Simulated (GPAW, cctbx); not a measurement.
# AgAsS3: deformation density and structure factors from DFT

Aim: compute the bonding part of the density of AgAsS3, find which reflections carry it, and see how it biases an ordinary refinement.

The start was made by putting kin elements into a known structure type; the compound need not exist, or be stable, in this form. All numbers below are calculated.

## 1. Find the equilibrium geometry

The density hangs on the geometry, so cell and atoms are relaxed first, with the symmetry held. The cutoff is set higher than for the density because stress converges slowly with plane waves.

Settings: GPAW 26.7.0, PBE, 570 eV, 3×3×2 k-points (along the axes of the calculation cell), Fermi–Dirac width 0.05 eV, BFGS to 0.03 eV/Å.

```text
cell
1.0
     5.323000000    0.000000000    0.000000000
    -2.661500000    4.609853224    0.000000000
     0.000000000    0.000000000   10.381000000
Ag As S
2 2 6
Direct
0.000000000 0.000000000 0.796200000
0.000000000 0.000000000 0.203800000
0.666666667 0.333333333 0.500000000
0.333333333 0.666666667 0.500000000
0.000000000 0.603200000 0.389900000
0.603200000 0.000000000 0.389900000
0.603200000 0.603200000 0.610100000
0.396800000 0.396800000 0.389900000
0.396800000 0.000000000 0.610100000
0.000000000 0.396800000 0.610100000
```

```console
$ OMP_NUM_THREADS=1 mpirun -n 4 gpaw python run.py > gpaw.log
```

```text
BFGS:    0      -19.542374       11.665966
BFGS:    1      -28.641414        5.710590
BFGS:    2      -32.964314        2.680892
BFGS:    3      -34.075402        1.967213
...
BFGS:   25      -38.739489        0.136998
BFGS:   26      -38.756898        0.059083
BFGS:   27      -38.757894        0.019063
cell  6.2309 6.2309 9.7620  90.00 90.00 120.00
volume 328.227 A^3, largest force 0.012 eV/A, largest stress 0.09 GPa
```

The cell moved far, while the k-mesh and basis were chosen for the start, so the final shape may be somewhat biased.

After 27 steps the volume has changed by +28.9 % and the energy by -19.216 eV; the largest stress left is 0.09 GPa. It took 16 min on 4 cores of Arm Neoverse V1 (shared host), peak memory 1.5 GiB.

Relaxed structure: P-31m (no. 162), a = 6.2309 Å, b = 6.2309 Å, c = 9.7620 Å, α = 90.00°, β = 90.00°, γ = 120.00°.

| atom | mult. | x | y | z |
| --- | --- | --- | --- | --- |
| Ag1 | 2 | 0 | 0 | 0.6551 |
| As1 | 2 | 2/3 | 1/3 | 1/2 |
| S1 | 6 | 0 | 0.6147 | 0.3469 |

## 2. The all-electron density

X-rays see the whole electron density, so the PAW density is rebuilt with its core regions. Subtracting spherical free atoms from the same code cancels the cores and leaves the deformation density Δρ, the part due to bonding.

Settings: PBE, 450 eV, 4×4×2 k-points (along the axes of the calculation cell), Fermi–Dirac width 0.05 eV; primitive cell of 10 atoms.

```console
$ OMP_NUM_THREADS=1 mpirun -n 4 gpaw python run.py > gpaw.log
```

```text
|iter:   1|       0s |  -40.400771 | -0.10 |       |
|iter:   2|       1s |  -39.941212 | -1.36 | -1.13 |
|iter:   3|       3s |  -38.860124 | -1.46 | -1.21 |
...
|iter:  13|      18s |  -38.669972c| -7.02 | -6.28c|
|iter:  14|      19s |  -38.669972c| -7.39 | -6.69c|
|iter:  15|      20s |  -38.669972c| -7.62c| -7.08c|
```

```text
grid (64, 64, 96)  electrons 256.000  moved by bonding 1.908 e
deformation density beyond 0.5 A of the nuclei: max 0.122, min -0.158 e/A^3
atom        x       y       z   Voronoi charge  moment
Ag1    0.0000  0.0000  0.6551      0.204       0.00
Ag2    0.0000  0.0000  0.3449      0.204       0.00
As3    0.6667  0.3333  0.5000      0.259       0.00
As4    0.3333  0.6667  0.5000      0.259       0.00
S 5    0.0000  0.6147  0.3469     -0.154       0.00
S 6    0.6147  0.0000  0.3469     -0.154       0.00
S 7    0.6147  0.6147  0.6531     -0.154       0.00
S 8    0.3853  0.3853  0.3469     -0.154       0.00
S 9    0.3853  0.0000  0.6531     -0.154       0.00
S 10   0.0000  0.3853  0.6531     -0.154       0.00
mean inner potential of superposed free atoms 9.176 V
total magnetic moment 0.000 muB
```

Deformation density in a plane through the shortest contact of the Ag atom at the origin, in 0.01 e/Å³ (clipped at ±99); x from -1.6 to 4.0 Å, y from 2.4 down to -2.4 Å:

```text
  1   .  -4  -5  -2  -1   0   0   1   2   3   2   0  -1   0   2
  .   .   .  -4  -1   0   0   0   0   0   1   0  -2  -2   0   3
 -8  -1   8   7   3   1   0   0   0  -1  -1  -1  -2  -2  -1   0
 -2   5  11   9   3   1   0   0   0  -1  -1   0   1   0  -1  -1
  1   4   4  -5 -10  -8  -3   1   3   0  -5  -2   3   2   0  -1
  0   1  -5 -11   . -16 -10   1   8   4  -7   .   2   2   0   0
  0   0  -8 -17   .   . -10   0  11  10   .   .   0   2   0   0
  0   1  -5 -10   . -16 -11   1   8   4  -7   .   2   2   0   0
  1   4   4  -5 -10  -8  -3   1   3  -1  -5  -2   2   2   0  -1
 -2   5  11   9   3   1   0   0   0  -1  -2   0   1   0  -1  -1
 -9  -1   8   7   3   1   0   0   0  -1  -1  -1  -2  -2  -1   0
  .   .   .  -5  -1   0   0   0   0   0   1   0  -2  -2   0   2
  2   .  -5  -5  -2  -1   0   0   1   2   3   2   0  -1   0   2
```

Atoms in or within 0.15 Å of the plane: Ag (0.0, 0.0), S (-1.2, 2.1), S (-1.2, -2.1), S (2.4, 0.0) Å. Dots mark points within about 0.45 Å of a nucleus; large values next to them are atomic features.

S gains most (-0.15 e) and As loses most (+0.26 e); S is the most electronegative element, but the order of the others doesn't follow electronegativity. Such charges fall far short of formal ones, since overlapping free atoms already put density on their neighbours. Along the shortest contact from the Ag atom at the map's origin, Ag–S at 2.40 Å, Δρ is +0.07 e/Å³ at the midpoint and highest, +0.12, 1.55 Å from Ag (points within 0.5 Å of a nucleus left out): little sits at the middle, as in a polar contact, whose build-up shifts to the more electronegative atom. At the midpoints of other shortest contacts it is +0.11 (As–S, 2.44 Å), +0.01 (Ag–Ag, 3.03 Å) and -0.01 (S–S, 3.31 Å) e/Å³. Point values carry grid noise of about 0.01 e/Å³. The run needed 15 iterations, 29 s.

## 3. From the density to structure factors

The Fourier components of Δρ, added to those of the free atoms, give the static X-ray structure factors; the Mott–Bethe relation turns them into the Fourier components V of the potential that fast electrons feel.

```text
static structure factors of the conventional cell: F in electrons, V (Mott-Bethe) in volts
   h  k  l      d  |F| table  |F| free   |F| DFT   change   |V| free  |V| DFT  change %
   0  0  1  9.7620   169.289   169.272   169.318    0.046     5.841    5.781     -1.0
   1  0  0  5.3961    43.401    43.410    43.246   -0.163     0.609    0.676     10.9
   0  0  2  4.8810     0.935     0.943     1.177    0.235     0.345    0.267    -22.6
   1  0  1  4.7226    10.728    10.721    10.744    0.023     0.048    0.056     15.0
   1  0  2  3.6198    55.261    55.243    55.022   -0.221     1.271    1.311      3.2
   0  0  3  3.2540    96.053    95.985    96.428    0.443     3.355    3.290     -2.0
   1  1  0  3.1154   103.100   102.989   102.283   -0.705     1.770    1.865      5.4
   1  1 -1  2.9680   126.664   126.675   126.603   -0.072     3.399    3.408      0.3
   1  1  1  2.9680    35.578    35.466    34.731   -0.736     0.308    0.218    -29.3
   1  0  3  2.7866    92.620    92.491    92.248   -0.243     1.814    1.840      1.5
   2  0  0  2.6981    80.259    80.143    80.311    0.167     2.148    2.131     -0.8
   1  1 -2  2.6261    84.691    84.884    85.333    0.449     2.981    2.938     -1.5
   1  1  2  2.6261    13.941    13.914    14.223    0.309     0.869    0.839     -3.4
   2  0  1  2.6006    33.124    33.052    33.110    0.058     0.920    0.915     -0.6
```

The largest X-ray change is -0.74 e on 111, 2.1 % of |F|. For electrons V goes as (Z − F)/g², so a change of F counts against Z − F, which is small at low angle and wherever the atoms' terms cancel: |V| of 111 moves by -29.3 % (0.31 to 0.22 V) against -2.1 % in |F|. The last three rows still change by up to 0.45 e; the table stops while the angles are still low. The tabulated Hartree–Fock atoms differ from the free DFT atoms by up to 0.19 e, so the choice of reference atom matters too.

## 4. The functional ladder

The same geometry is run with other functionals, to see whether the bonding signal is larger than the spread between approximations. Free atoms are LDA for LDA and PBE otherwise; meta-GGAs and hybrids keep PBE cores. Any other changed setting is in the row's label.

```csv
run,ΔF 111 (e),ΔF 110 (e),ΔF 1 1 -2 (e),q(S) (e),moved (e),time
PBE,-0.736,-0.705,+0.449,-0.154,1.908,29 s
LDA,-0.660,-0.665,+0.403,-0.142,1.809,27 s
r2SCAN,-0.727,-0.696,+0.428,-0.163,2.068,65 s
```

At the base's settings ΔF(111) spans -0.736 to -0.660 e, a spread of 10 % of the PBE value; over the three listed reflections the spread is at most 10 %, so sign and size hold across the functionals. Times are from shared hosts.

## 5. Refining ordinary atoms against data with bonding

Routine crystallography fits spherical atoms. To see the bias, intensities are simulated from tabulated atoms plus the DFT change ΔF, so that bonding alone can misfit (15048 reflections of the full sphere, merged to the counts below, to 0.45 Å, 1.5 % proportional noise plus counting noise, assumed isotropic U as listed, Δρ smeared by the mean U) and refined with cctbx over different ranges.

| range | data | R1 | GooF | U Ag1 (true 0.0065) | U As1 (true 0.0074) | U S1 (true 0.0094) | largest shift (Å) | Δρ max, min (e/Å³) |
| --- | --- | --- | --- | --- | --- | --- | --- | --- |
| all data | 1382 | 0.0052 | 0.99 | 0.0065 | 0.0074 | 0.0094 | 0.0001 | 0.25, -0.24 |
| low resolution, d > 0.84 | 234 | 0.0041 | 1.17 | 0.0064 | 0.0073 | 0.0093 | 0.0003 | 0.13, -0.13 |
| high order, d < 0.75 | 1056 | 0.0058 | 0.93 | 0.0065 | 0.0074 | 0.0094 | 0.0001 | 0.16, -0.18 |
| occupancies free, d > 0.7 | 390 | 0.0042 | 1.10 | 0.0065 | 0.0073 | 0.0094 | 0.0001 | 0.13, -0.17 |

With all data GooF is 0.99, so at this noise the bonding hardly shows; the top residual peak lies 0.74 Å from S and 2.76 Å from As. No U is off by more than 3 s.u. at low resolution. With Ag1 held at 1 and the scale free, the other occupancies refine to As1 0.998(0.001) and S1 0.999(0.001), within three s.u. of full.

## 6. Answer

Bonding moves 1.91 e in the primitive cell of AgAsS3 and changes the structure factors of the conventional cell in the table above by at most 0.74 e (111, 2.1 %), and among reflections above 2 % of the strongest by up to 2.2 % (112). The shortest bond, Ag–S, has Δρ = +0.07 e/Å³ at its midpoint, low for a shared bond; with the charge transfer this is a polar contact. At the base's settings ΔF(111) spans -0.736 to -0.660 e, a spread of 10 % of the PBE value; over the three listed reflections the spread is at most 10 %, so sign and size hold across the functionals. With all data GooF is 0.99, so at this noise the bonding hardly shows. Limits: static density, frozen cores, no spin–orbit coupling.

[Outputs are excerpts: Python notices, other lines and further rows are left out; steps that failed or that the build refused (PBEsol, TPSS) are not shown.]

[Logs are printed without paths, hosts, clocks, repeated set-up lines and the standing remarks that a program may print on its own settings, such as how far it seeks lower states.]
